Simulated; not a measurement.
Records of electronic-structure calculations.

```yaml
crystal:
  lattice:
    - [7.9476, 0.0, 0.0]
    - [0.0, 7.9476, 0.0]
    - [0.0, 0.0, 7.9476]
  atoms:
    - { symbol: Pb, position: [0.99873, 0.99682, 0.00054] }
    - { symbol: Ti, position: [0.25441, 0.25044, 0.25013] }
    - { symbol: O, position: [0.25121, 0.24835, 0.99577] }
    - { symbol: O, position: [0.99791, 0.24692, 0.25148] }
    - { symbol: O, position: [0.25466, 0.00317, 0.25199] }
    - { symbol: Pb, position: [0.99742, 0.00372, 0.50511] }
    - { symbol: Ti, position: [0.24838, 0.25259, 0.74912] }
    - { symbol: O, position: [0.24892, 0.24683, 0.4995] }
    - { symbol: O, position: [0.00015, 0.2497, 0.74519] }
    - { symbol: O, position: [0.25139, 0.99419, 0.74752] }
    - { symbol: Pb, position: [0.00144, 0.49778, 0.00076] }
    - { symbol: Ti, position: [0.24918, 0.74654, 0.25305] }
    - { symbol: O, position: [0.24998, 0.7457, 0.99593] }
    - { symbol: O, position: [0.99891, 0.75203, 0.24802] }
    - { symbol: O, position: [0.25047, 0.50287, 0.25036] }
    - { symbol: Pb, position: [0.9964, 0.49701, 0.50006] }
    - { symbol: Ti, position: [0.24536, 0.74802, 0.74625] }
    - { symbol: O, position: [0.25157, 0.74867, 0.50006] }
    - { symbol: O, position: [0.00024, 0.74922, 0.74927] }
    - { symbol: O, position: [0.24589, 0.49635, 0.75105] }
    - { symbol: Pb, position: [0.50297, 0.99983, 0.99941] }
    - { symbol: Ti, position: [0.75592, 0.24712, 0.24722] }
    - { symbol: O, position: [0.75201, 0.2496, 0.00503] }
    - { symbol: O, position: [0.50353, 0.25012, 0.24751] }
    - { symbol: O, position: [0.75267, 0.99833, 0.2532] }
    - { symbol: Pb, position: [0.4996, 0.00318, 0.49728] }
    - { symbol: Ti, position: [0.75239, 0.24694, 0.75167] }
    - { symbol: O, position: [0.74689, 0.25067, 0.50099] }
    - { symbol: O, position: [0.49779, 0.24923, 0.74434] }
    - { symbol: O, position: [0.75019, 0.99815, 0.75181] }
    - { symbol: Pb, position: [0.49707, 0.49865, 0.99892] }
    - { symbol: Ti, position: [0.75181, 0.74925, 0.25713] }
    - { symbol: O, position: [0.75539, 0.74999, 0.9977] }
    - { symbol: O, position: [0.49822, 0.75153, 0.25027] }
    - { symbol: O, position: [0.75068, 0.49847, 0.2478] }
    - { symbol: Ba, position: [0.50037, 0.50062, 0.49755] }
    - { symbol: Ti, position: [0.75053, 0.74718, 0.74817] }
    - { symbol: O, position: [0.75419, 0.74997, 0.50219] }
    - { symbol: O, position: [0.49851, 0.75072, 0.74842] }
    - { symbol: O, position: [0.74918, 0.4996, 0.75455] }
kpoints:
  mp_grid: { grid: [1, 1, 1] }
hamiltonian:
  xc: pbe
scf:
  occupations: { method: fixed }
output:
  forces: true
  stress: true
  populations: true
  dos:
    method: { smearing: { sigma: 0.08 } }
    de: 0.1
    projected: { site_lists: { Ba: [Ba], O: [O], Pb: [Pb], Ti: [Ti] } }
  eigenvalues: true
  write_density: true
  write_potential: true
  volumetric_format: npy
  elf: true
# title: Random cubic perovskite-type alloy of BaTiO3 and PbTiO3 (40 atoms): a single point
# method: Kohn-Sham DFT, PBE, PAW (set soft_2), plane waves
# program: unnamed code
# settings: cutoff 420 eV, 1×1×1 k-mesh, fixed occupations
# cost: 1 run, 5.4 s in all on 4 threads of Arm Neoverse V2, shared host (the runs of this entry)
# notes: One k-point samples the zone, so gaps and level spacings can miss the band edges. The host structure and its lattice constant were typed by rule, without a check against the phase diagram. Only the Γ point is sampled, in a cell whose shortest periodic width is 8 Å. No spin–orbit coupling is included, so levels derived from the heavy atoms are approximate.
# free energy per atom: -3073.4920 eV/atom
# density: 7.789 g/cm³
# pressure: 2.433 GPa
# r.m.s. force component: 0.3099 eV/Å
# spacing of highest filled and lowest empty level: 1.231 eV
# wall time of the 1 DFT run: 5.4 s
```

[Logs are printed without paths, hosts, clocks, repeated set-up lines and the standing remarks that a program may print on its own settings, such as how far it seeks lower states.]

[Hosts, paths, dates, database ids (printed as entryN), source tags and the programs' standing remarks are cut or masked in the printed files.]
